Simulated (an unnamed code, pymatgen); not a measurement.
## From a powder pattern to the unit cell

A single-phase powder gives the lines below with X-rays of λ = 0.5 Å. It contains Ga and Be.

Simulated with pymatgen: kinematic powder X-ray diffraction, neutral independent atoms without anomalous dispersion, Lorentz-polarisation factor of an unpolarised beam without monochromator; no thermal factor. Listed are lines of intensity 1 or more between 0° and 45°, the first 20.

2θ in degrees (relative intensity): 8.322 (100), 11.779 (86), 14.439 (60), 16.687 (29), 18.674 (47), 20.474 (35), 23.684 (20), 25.144 (22), 26.528 (14), 27.848 (23), 29.113 (6.5), 30.330 (8.6), 31.504 (15), 33.742 (2.7), 34.813 (10), 35.856 (6.4), 36.874 (7.3), 37.868 (6.5), 38.840 (6.0), 39.792 (2.7)

Find the lattice, the cell and the symmetry.

Take 1/d² = (2 sin θ/λ)² for each line. The values are whole multiples N of one number, 0.084227 Å⁻², so the metric is cubic with N = h² + k² + l².

```
2θ (°)  1/d² (Å⁻²)   N       hkl  a = d√N (Å)
 8.322     0.08424   1       100       3.4455
11.779     0.16846   2       110       3.4456
14.439     0.25269   3       111       3.4456
16.687     0.33690   4       200       3.4457
18.674     0.42115   5       210       3.4456
20.474     0.50535   6       211       3.4457
23.684     0.67380   8       220       3.4457
25.144     0.75806   9  221, 300       3.4456
26.528     0.84227  10       310       3.4457
27.848     0.92648  11       311       3.4457
29.113     1.01071  12       222       3.4457
30.330     1.09495  13       320       3.4457
31.504     1.17917  14       321       3.4457
33.742     1.34762  16       400       3.4457
34.813     1.43184  17  410, 322       3.4457
35.856     1.51607  18  411, 330       3.4457
36.874     1.60034  19       331       3.4456
37.868     1.68458  20       420       3.4456
38.840     1.76880  21       421       3.4456
39.792     1.85302  22       332       3.4457
```

Cell: a = 3.4457 Å; volume 40.9 Å³.

In the true structure no condition holds for general hkl: the lattice is primitive. The space group sets no further condition on zones or rows. Absences alone leave P23, Pm-3, P432, P-43m and Pm-3m; intensities must choose among them.

The lines alone don't give the cell's content. In the model, 1 formula unit of Be3Ga fills the cell, 10.2 Å³ a site, density 3.93 g/cm³.

Structure used (Be3Ga, Pm-3m (no. 221)):

```csv
site,atom,x,y,z
1a,Ga,0,0,0
3c,Be,1/2,1/2,0
```

The structure is made up (other elements in a known structure type) and was relaxed with DFT (PBEsol) in that symmetry; it need not be stable.

Wall times of the underlying runs (Be3Ga), all on 4 threads of Arm Neoverse V1, shared host:

| program | run | level | atoms | k-mesh | cutoff | wall time |
| --- | --- | --- | --- | --- | --- | --- |
| pymatgen | X-ray powder pattern | – | – | – | – | 1.6 s |
| unnamed code | cell relaxation | PBEsol | 4 | 7×7×7 | 420 eV | 2 s |

[Logs are printed without paths, hosts, clocks, repeated set-up lines and the standing remarks that a program may print on its own settings, such as how far it seeks lower states.]

[A formula made up here can match a known compound.]
